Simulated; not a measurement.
**GeSO (1T monolayer (Janus)): the gap up the ladder of methods**

Which level of theory is worth its cost for the gap of GeSO (1T monolayer (Janus))?

Calculated with an electronic-structure code; density functionals, hybrids and G0W0, plane waves, PAW.

### Step 1. Set-up

The cell holds 3 atoms: 1 Ge, 1 O and 1 S. Its edges and angles: a = 3.124 Å, b = 3.124 Å, c = 27.900 Å, α = 90.0°, β = 90.0°, γ = 120.0°. Vacuum lies along c.

The structure was relaxed with LDA. The runs that relaxed it are not among those shown. The Coulomb interaction is cut off across the vacuum.

### Step 2. LDA on the 9×9×1 mesh

The cheap functional maps the bands first; the places of the edges decide which points the dearer methods must see.

This step: DFT, LDA, plane waves, PAW; PAW set soft_1.

input.yaml reads:

```yaml
crystal:
  lattice:
    - [3.1242280959, 0.0, 0.0]
    - [-1.5621140479, 2.7056608982, 0.0]
    - [0.0, 0.0, 27.9]
  atoms:
    - { symbol: Ge, position: [0.0, 0.0, 0.5092491062] }
    - { symbol: O, position: [0.3333333333, 0.6666666667, 0.5417298871] }
    - { symbol: S, position: [0.6666666667, 0.3333333333, 0.4582701129] }
  periodic: [true, true, false]
kpoints:
  mp_grid: { grid: [9, 9, 1] }
  band_path:
    path:
      - [0, 0, 0]
      - [0.5, 0, 0]
      - [0.3333333333333, 0.3333333333333, 0]
      - [0, 0, 0]
    npoints: 10
hamiltonian:
  xc: lda
  pseudopotentials: { kind: paw, paw: { folder: soft_1 }, xc_functional: pbe }
scf:
  occupations: { method: fermi_dirac, width: 0.02 }
  n_extra_bands: 5
output:
  eigenvalues: true
  forces: true
  stress: true
  write_density: true
  write_potential: true
  elf: true
  volumetric_format: npy
```

Launch:

```sh
dft run input.yaml --threads 4 --pin off --max-ram 17510MiB --backend cpu --events-out ev --progress --plain --runs-dir out
```

Numbers of over 12 decimals in the logs are rounded to 6 here.

Log:

```text
scf.n_extra_bands = 5 over 13 filled bands (N_el = 26.0): the run solves 18 bands
Engine: dft, aarch64-unknown-linux-gnu
Pseudopotentials: kind: paw
Pseudopotential: Ge, paw, valence charge 14, recommended cutoff 420 eV (normal), soft_1/Ge.paw
Pseudopotential: O, paw, valence charge 6, recommended cutoff 420 eV (normal), soft_1/O.paw
Pseudopotential: S, paw, valence charge 6, recommended cutoff 420 eV (normal), soft_1/S.paw
Functional definition: SPW92
  exchange = slater_x
  correlation = pw_c
Crystal: 3 atoms, lattice volume = 235.842 Å³
Basis set: ecut = 420 eV, 4569 PW (Γ)
Bands: 18, of which v1, the nominal top of the filled ones, is band 13 counted from 1 (12 counted from 0)
Symmetry: 6 space group operations
Space group: P3m1 (ITA 156), of the structure as read, at distance tolerance 6.2e-5 Å
k-points: 12 of 81 (time reversal used)
Non-local potential: Ge, projectors of the file, l = 0: 2, l = 1: 2, l = 2: 3, l = 3: 1
Non-local potential: O, projectors of the file, l = 0: 2, l = 1: 2, l = 2: 1
Non-local potential: S, projectors of the file, l = 0: 2, l = 1: 2, l = 2: 1
PAW form: soft (Blöchl's): semilocal exchange-correlation on the pseudo side does not see the compensation charge
PAW frozen core: Ge, regenerated for the run's functional, and the local potential with it (the file was generated under x = pbe(κ = 0.804, μ = 0.219515), c = pbe(β = 0.066725))
PAW frozen core: O, regenerated for the run's functional, and the local potential with it (the file was generated under x = pbe(κ = 0.804, μ = 0.219515), c = pbe(β = 0.066725))
PAW frozen core: S, regenerated for the run's functional, and the local potential with it (the file was generated under x = pbe(κ = 0.804, μ = 0.219515), c = pbe(β = 0.066725))
PAW one-centre angular grid: Ge, 590 points (default); XC on 64 Gauss nodes
PAW one-centre angular grid: O, 110 points (default); XC on 64 Gauss nodes
PAW one-centre angular grid: S, 110 points (default); XC on 64 Gauss nodes
Initial density: superposition of atomic densities (neutral atoms: chi_scale 0, normalization atom)
Initial wavefunctions: pseudopotential atomic-orbital guess
Functional: x = slater, c = lda
SCF iter   1: F=—  HF=-5641.167676 eV  |F-HF|=—  |Δ(HF+E_count)|=         —  Δρ=4.60e-2  dr2=5.11e0  ethr=3.10e-3  ⟨swp⟩=15.8  Hψ=2223  notcnv=0
preconditioner: auto → none  [insulator: Δε(μ)=1.014 eV  Ē_g=19.723 eV  σ=0.020 eV  W_gap=1.00  n_scr=16 (ndim 8)  ℏωp=12.3 eV  f_vac=0.783  D(μ)=0.00/eV (n_scr^D=0)  ε∞_Penn≈1.4]
SCF iter   2: F=—  HF=-5641.366802 eV  |F-HF|=—  |Δ(HF+E_count)|=   1.99e-1  Δρ=5.37e-2  dr2=1.22e1  ethr=3.10e-3  ⟨swp⟩=6.0  Hψ=795  notcnv=0  defer=11  recentre
SCF iter   3: F=—  HF=-5640.269176 eV  |F-HF|=—  |Δ(HF+E_count)|=    1.10e0  Δρ=2.26e-2  dr2=3.03e0  ethr=3.10e-3  ⟨swp⟩=5.6  Hψ=677  notcnv=0  defer=12
SCF iter   4: F=—  HF=-5639.852443 eV  |F-HF|=—  |Δ(HF+E_count)|=   4.17e-1  Δρ=9.54e-3  dr2=9.28e-2  ethr=3.10e-3  ⟨swp⟩=4.2  Hψ=470  notcnv=0  defer=9
SCF iter   5: F=—  HF=-5639.841278 eV  |F-HF|=—  |Δ(HF+E_count)|=   1.12e-2  Δρ=3.71e-3  dr2=2.94e-2  ethr=3.57e-4  ⟨swp⟩=3.8  Hψ=584  notcnv=0  defer=11
SCF iter   6: F=—  HF=-5639.836247 eV  |F-HF|=—  |Δ(HF+E_count)|=   5.03e-3  Δρ=5.54e-4  dr2=4.67e-4  ethr=1.13e-4  ⟨swp⟩=3.9  Hψ=417  notcnv=0  defer=11
SCF iter   7: F=—  HF=-5639.836217 eV  |F-HF|=—  |Δ(HF+E_count)|=   2.96e-5  Δρ=1.38e-4  dr2=4.13e-5  ethr=1.80e-6  ⟨swp⟩=3.5  Hψ=495  notcnv=0  defer=11
SCF iter   8: F=—  HF=-5639.836219 eV  |F-HF|=—  |Δ(HF+E_count)|=   1.50e-6  Δρ=9.73e-5  dr2=2.22e-5  ethr=1.59e-7  ⟨swp⟩=2.8  Hψ=409  notcnv=0  defer=11
SCF iter   9: F=—  HF=-5639.836212 eV  |F-HF|=—  |Δ(HF+E_count)|=   6.42e-6  Δρ=2.32e-5  dr2=1.54e-6  ethr=8.53e-8  ⟨swp⟩=2.7  Hψ=412  notcnv=0  defer=11
SCF iter  10: F=-5639.836212 eV  HF=-5639.836212 eV  |F-HF|=3.06e-8  |Δ(HF+E_count)|=   4.60e-7  Δρ=4.63e-6  dr2=3.55e-8  ethr=3.85e-10  ⟨swp⟩=26.3  Hψ=2715  notcnv=0
SCF 1 converged in 10 iterations: F = -5639.836212 eV  dr2 = 3.55e-8
[...]
NSCF: frozen V_eff on 31 k-points
WARN: The output density's exchange-correlation potential varies sharply where the density is thin. Do not read a vacuum level from v_tot or v_xc, or from such a field of the output density. On a cell that repeats whose density bears no net charge and no dipole along the vacuum's axis use v_es (v_loc + v_h of the components); under efield.dipole_correction with no amplitude use v_es + v_field, which holds any externa [...]
SCF converged after 10 iterations
Free energy (F): -5639.836212 eV
Harris-Foulkes:  -5639.836212 eV  (|F-HF|=3.06e-8)
Internal energy: -5639.836212 eV  (E = F + TS)
E sigma→0 (E₀):  -5639.836212 eV
Entropy (-TS):   -0.000000 eV (-0.000 meV/atom)
Fermi energy:    -5.847239 eV
--- Per-component energies (eV) ---
  E_band       = -530.392695
  E_kinetic    = 368.489332
  E_local      = -45205.200720  (includes V_loc(G=0)·N_el)
  E_nonlocal   = 317.076665
  E_hartree    = 22294.386411
  E_xc         = -229.191280
  E_vxc        = -238.339221  (∫ρ·V_xc dr)
  E_paw        = -2669.542595  (= ΣΔE_a)
  E_vpaw       = -361.186931  (= ΣTr[D̂ρ^β])
  E_aug_tail   = 0.000781  (compensation charges beyond the density's cutoff)
  E_ewald      = 19481.986748
  E_core_change = 2.158446  (= ΣΔE_core)
  E_smearing   = -0.000000  (= −TS)
  E_closure    = -0.000000  (closes the sum)
  Σ components = -5639.836212   (vs F -5639.836212, Δ=0.00e0)
--- Forces (eV/Å), atoms counted from 1 ---
  atom   1  Ge     0.00000000     0.00000000     0.00005315
  atom   2  O     -0.00000000    -0.00000000    -0.00022175
  atom   3  S      0.00000000     0.00000000     0.00007343
  max |Σ_I F_I| component: 9.52e-5 eV/Å
--- 2D stress c σ (N/m, compression-positive) ---
        0.025282       0.000000       0.000000
        0.000000       0.025282       0.000000
        0.000000       0.000000       0.000000
  P = ½ c Tr σ = 0.0253 N/m
--- Band table (eV; the first three rows and the last of 12) ---
  k-point 0: bands = [... 9 lower, -9.7955, -8.5523, -6.0859, -6.0859, -5.6224, -1.0449 (-1.0453°), -0.7130, 0.0028, ... 1 higher]
  k-point 1: bands = [... 9 lower, -9.9732, -8.4146, -7.2624, -6.2831, -5.0075, -1.1474 (-1.1474°), -0.6330 (-0.6353°), 0.3030, ... 1 higher]
  k-point 2: bands = [... 9 lower, -10.3926, -9.1037, -8.2200, -6.6924, -4.1944, -1.9423, -0.0937 (-0.0943°), 0.9235, ... 1 higher]
  k-point 11: bands = [... 9 lower, -11.8598, -11.4340, -8.4844, -7.8347, -3.7753, -0.6154, 0.6896, 1.5596, ... 1 higher]
  ° read free of the cell's end (the report's vacuum.weakly_bound_levels)
```

Elapsed: 4 s, on 4 threads of Arm Neoverse V1, shared host; peak memory 0.46 GiB; 15 s of CPU time.

In the SCF lines HF is the Harris–Foulkes energy and dr2 the Hartree energy of the density residual, in eV; the loop may stop once dr2 is under the threshold and the program's other checks hold. Hψ counts applications of the Hamiltonian.

Numbers from this step:

- filled bands: 13
- gap: 0.4636 eV
- valence top at: Γ
- conduction bottom at: Γ
- least direct gap: 0.4635 eV
- cell height: 27.9 Å
- thickness between outer atoms: 2.329 Å
- ionisation potential (top face): 6.488 eV
- electron affinity (top face): 6.025 eV

The gap is direct, at Γ.

### Step 3. LDA+SOC on the 9×9×1 mesh

Spin-orbit coupling can split or shift the edges; a non-collinear run measures by how much.

This step: DFT, LDA with spin-orbit coupling, plane waves, PAW; PAW set soft_1.

input.yaml, as its differences from that of step 2:

```diff
@@ -21,6 +21,9 @@
   xc: lda
-  pseudopotentials: { kind: paw, paw: { folder: soft_1 }, xc_functional: pbe }
+  pseudopotentials: { kind: paw_fr, paw: { folder: soft_1 }, xc_functional: pbe }
 scf:
   occupations: { method: fermi_dirac, width: 0.02 }
-  n_extra_bands: 5
+  n_extra_bands: 10
+magnetization:
+  noncollinear: true
+  spin_orbit: true
 output:
```

Log:

```text
[...]
non-collinear run that drives no moment, with spin-orbit: no starting moment large enough to seed its density (crystal.atoms[].spin), no starting occupations that ask for one, no magnetisation constraint and no magnetic field, so the semilocal B_xc is pinned to zero
Crystal: 3 atoms, lattice volume = 235.842 Å³
Basis set: ecut = 420 eV, 4569 PW (Γ)
Bands: 36, of which v1, the nominal top of the filled ones, is band 26 counted from 1 (25 counted from 0)
Symmetry: 6 space group operations + 6 with time reversal
[...]
k-points: 12 of 81 (time reversal used)
Projection manifold: j_resolved (fully-relativistic pseudo-atomic orbitals)
[...]
atom   1  Ge     0.00000000     0.00000000     0.00302875
  atom   2  O     -0.00000000    -0.00000000    -0.00138293
  atom   3  S      0.00000000     0.00000000    -0.00160154
  max |Σ_I F_I| component: 4.43e-5 eV/Å
--- 2D stress c σ (N/m, compression-positive) ---
        0.019763       0.000000       0.000000
        0.000000       0.019763       0.000000
        0.000000       0.000000       0.000000
  P = ½ c Tr σ = 0.0198 N/m
--- Band table (eV; the first three rows and the last of 12) ---
  k-point 0: bands = [... 22 lower, -6.1376, -6.1376, -6.0417, -6.0417, -5.6177, -5.6177, -1.0531 (-1.0534°), -1.0531 (-1.0534°), ... 6 higher]
  k-point 1: bands = [... 22 lower, -7.2681, -7.2618, -6.2838, -6.2838, -5.0196, -4.9933, -1.2018 (-1.2018°), -1.1054 (-1.1054°), ... 6 higher]
  k-point 2: bands = [... 22 lower, -8.2216, -8.2181, -6.6936, -6.6930, -4.1980, -4.1894, -1.9940, -1.8969, ... 6 higher]
  k-point 11: bands = [... 22 lower, -8.4944, -8.4747, -7.8355, -7.8347, -3.7790, -3.7703, -0.6726, -0.5662, ... 6 higher]
  ° read free of the cell's end (the report's vacuum.weakly_bound_levels)
[key lines of the parts left out:]
SCF converged after 10 iterations
Magnetization: |M| = 0.0000 μB,  M = (+0.0000, +0.0000, +0.0000) μB
Free energy (F): -5639.931501 eV
Fermi energy:    -5.829635 eV
```

It took 23 s on 4 threads; peak memory 1 GiB.

This step gave:

| Property | Result |
| --- | --- |
| filled bands | 26 |
| gap | 0.4240 eV |
| valence top at | Γ |
| conduction bottom at | Γ |
| least direct gap | 0.4240 eV |
| cell height | 27.9 Å |
| thickness between outer atoms | 2.329 Å |
| ionisation potential (top face) | 6.445 eV |
| electron affinity (top face) | 6.021 eV |

The gap stands −0.04 eV against LDA.

### Step 4. r2SCAN on the 9×9×1 mesh

The meta-GGA depends on the orbitals through the kinetic-energy density, which usually opens the gap somewhat.

This step: DFT, r2SCAN, plane waves, PAW; PAW set soft_1.

input.yaml reads:

```yaml
crystal:
  lattice:
    - [3.1242280959, 0.0, 0.0]
    - [-1.5621140479, 2.7056608982, 0.0]
    - [0.0, 0.0, 27.9]
  atoms:
    - { symbol: Ge, position: [0.0, 0.0, 0.5092491062] }
    - { symbol: O, position: [0.3333333333, 0.6666666667, 0.5417298871] }
    - { symbol: S, position: [0.6666666667, 0.3333333333, 0.4582701129] }
  periodic: [true, true, false]
kpoints:
  mp_grid: { grid: [9, 9, 1] }
  band_path:
    path: [[0.0, 0.0, 0.0], [0.5, 0.0, 0.0], [0.3333333333, 0.3333333333, 0.0]]
    npoints: 1
hamiltonian:
  xc: r2scan
  pseudopotentials: { kind: paw, paw: { folder: soft_1 } }
scf:
  occupations: { method: fixed }
  n_extra_bands: 5
output:
  eigenvalues: true
  forces: true
  stress: true
```

Log:

```text
[...]
Crystal: 3 atoms, lattice volume = 235.842 Å³
Basis set: ecut = 500 eV, 5957 PW (Γ), exchange–correlation on 96×96×864 points (64 copies of the dense FFT grid, shifted against one another)
Bands: 18, of which v1, the nominal top of the filled ones, is band 13 counted from 1 (12 counted from 0)
Symmetry: 6 space group operations
[...]
k-point 1: bands = [... 9 lower, -10.0913, -8.5288, -7.2469, -6.2850, -4.4968, -0.5186 (-0.5188°), -0.1121 (-0.1426°), 0.5835, ... 1 higher]
  k-point 2: bands = [... 9 lower, -10.5123, -9.1460, -8.3382, -6.7100, -3.6614, -1.3102 (-1.3102°), 0.5126 (0.5025°), 1.2257, ... 1 higher]
  k-point 11: bands = [... 9 lower, -12.0058, -11.5479, -8.6026, -7.9142, -3.2306, 0.0095, 1.5170, 2.3914, ... 1 higher]
  ° read free of the cell's end (the report's vacuum.weakly_bound_levels)
[key lines of the parts left out:]
SCF converged after 10 iterations
Free energy (F): -5776.573057 eV
Fermi energy:    -6.081863 eV
P = ½ c Tr σ = 2.0214 N/m
```

Elapsed: 6.5 s, on 4 threads; peak memory 0.89 GiB; 24 s of CPU time.

Numbers from this step:

```yaml
gap: 0.9750 eV
valence_top_at: Γ
conduction_bottom_at: Γ
least_direct_gap: 0.9750 eV
ionisation_potential_top_face: 6.411 eV
electron_affinity_top_face: 5.436 eV
```

The gap stands +0.51 eV against LDA.

### Step 5. HSE06 on the 6×6×1 mesh

HSE06 mixes in a quarter of exact exchange at short range. Exchange couples all pairs of k points, which makes a full band path dear, so levels are read on the mesh and at chosen points.

This step: DFT, HSE06, plane waves, PAW; PAW set soft_1.

input.yaml, as its differences from that of step 4:

```diff
@@ -11,3 +11,3 @@
 kpoints:
-  mp_grid: { grid: [9, 9, 1] }
+  mp_grid: { grid: [6, 6, 1] }
   band_path:
@@ -16,3 +16,3 @@
 hamiltonian:
-  xc: r2scan
+  xc: hse06
   pseudopotentials: { kind: paw, paw: { folder: soft_1 } }
@@ -21,5 +21,8 @@
   n_extra_bands: 5
+  convergence: { dr2_threshold: 1.0e-10 }
 output:
   eigenvalues: true
-  forces: true
-  stress: true
+  write_density: true
+  write_potential: true
+  elf: true
+  volumetric_format: npy
```

Log:

```text
[...]
davidson cushion auto → on  (no smearing: the cushion is to keep the highest requested band from converging to the state above it; pin scf.eigensolver.cushion to override)
Crystal: 3 atoms, lattice volume = 235.842 Å³
Basis set: ecut = 420 eV, 4569 PW (Γ)
Bands: 18, of which v1, the nominal top of the filled ones, is band 13 counted from 1 (12 counted from 0)
Symmetry: 6 space group operations
[...]
k-points: 7 of 36 (time reversal used)
[...]
k-point 0: bands = [... 9 lower, -10.5734, -9.3909, -6.4321, -6.4321, -4.8790, -0.6259, 0.0412, 0.1671, ... 1 higher]
  k-point 1: bands = [... 9 lower, -10.9635, -9.1270, -8.6878, -6.8586, -3.7005, -0.7462, -0.0573, 0.7084, ... 1 higher]
  k-point 2: bands = [... 9 lower, -11.6595, -10.7195, -8.8463, -7.5071, -3.7719, -0.6901, 0.7782, 2.0021, ... 1 higher]
  k-point 6: bands = [... 9 lower, -12.8785, -12.2532, -9.3261, -8.3697, -2.8299, 0.3156, 1.9377, 2.6924, ... 1 higher]
  the weakly bound empty levels are not read free of the cell's end (exact_exchange)
[key lines of the parts left out:]
Free energy (F): -5764.784700 eV
Fermi energy:    -6.432053 eV
```

Wall time 40 s (4 threads); peak memory 2.6 GiB; 2.5 min of CPU time.

This step gave:

- gap: 1.553 eV
- valence top at: Γ
- conduction bottom at: Γ
- least direct gap: 1.553 eV
- ionisation potential (top face): 6.782 eV
- electron affinity (top face): 5.229 eV

The gap stands +1.09 eV against LDA.

### Step 6. PBE0 on the 6×6×1 mesh

PBE0 differs from HSE06 by long-range exchange, so the pair shows what that tail is worth.

This step: DFT, PBE0, plane waves, PAW; PAW set soft_1.

input.yaml, as its differences from that of step 5:

```diff
@@ -16,3 +16,3 @@
 hamiltonian:
-  xc: hse06
+  xc: pbe0
   pseudopotentials: { kind: paw, paw: { folder: soft_1 } }
@@ -21,8 +21,3 @@
   n_extra_bands: 5
-  convergence: { dr2_threshold: 1.0e-10 }
 output:
   eigenvalues: true
-  write_density: true
-  write_potential: true
-  elf: true
-  volumetric_format: npy
```

Log:

```text
[...]
Crystal: 3 atoms, lattice volume = 235.842 Å³
Basis set: ecut = 420 eV, 4569 PW (Γ)
Bands: 18, of which v1, the nominal top of the filled ones, is band 13 counted from 1 (12 counted from 0)
Symmetry: 6 space group operations
[...]
k-points: 7 of 36 (time reversal used)
[...]
k-point 0: bands = [... 9 lower, -10.9609, -9.7964, -6.8037, -6.8037, -4.5421, -0.4396, 0.2786, 0.3699, ... 1 higher]
  k-point 1: bands = [... 9 lower, -11.3562, -9.5288, -9.0821, -7.2320, -3.3452, -0.3993, 0.1486, 0.8434, ... 1 higher]
  k-point 2: bands = [... 9 lower, -12.0574, -11.1307, -9.2442, -7.8859, -3.4179, -0.3288, 1.1183, 2.1536, ... 1 higher]
  k-point 6: bands = [... 9 lower, -13.3029, -12.6689, -9.7309, -8.7580, -2.4583, 0.6860, 2.3202, 3.0756, ... 1 higher]
  the weakly bound empty levels are not read free of the cell's end (exact_exchange)
[key lines of the parts left out:]
Free energy (F): -5765.060851 eV
Fermi energy:    -6.803717 eV
```

The job ended after 38 s (4 threads; peak memory 2.7 GiB; 2.4 min of CPU time).

Numbers from this step:

| Property | Result |
| --- | --- |
| gap | 2.262 eV |
| valence top at | Γ |
| conduction bottom at | Γ |
| least direct gap | 2.262 eV |
| ionisation potential (top face) | 7.158 eV |
| electron affinity (top face) | 4.896 eV |

The gap stands +1.80 eV against LDA.

(Continued in part 2 of 2.)

[Paths, hosts, dates, memory and timing lines, banners, echoed tables and standing remarks are left out of the program output.]

[Logs are printed without paths, hosts, clocks, repeated set-up lines and the standing remarks that a program may print on its own settings, such as how far it seeks lower states.]

[Runs of the session that timed out or met a known fault of the program may be left out.]

[Cells called generated may have been cut or substituted from an entry of the Crystallography Open Database or the Materials Project.]

[Hosts, paths, dates, database ids (printed as entryN), source tags and the programs' standing remarks are cut or masked in the printed files.]
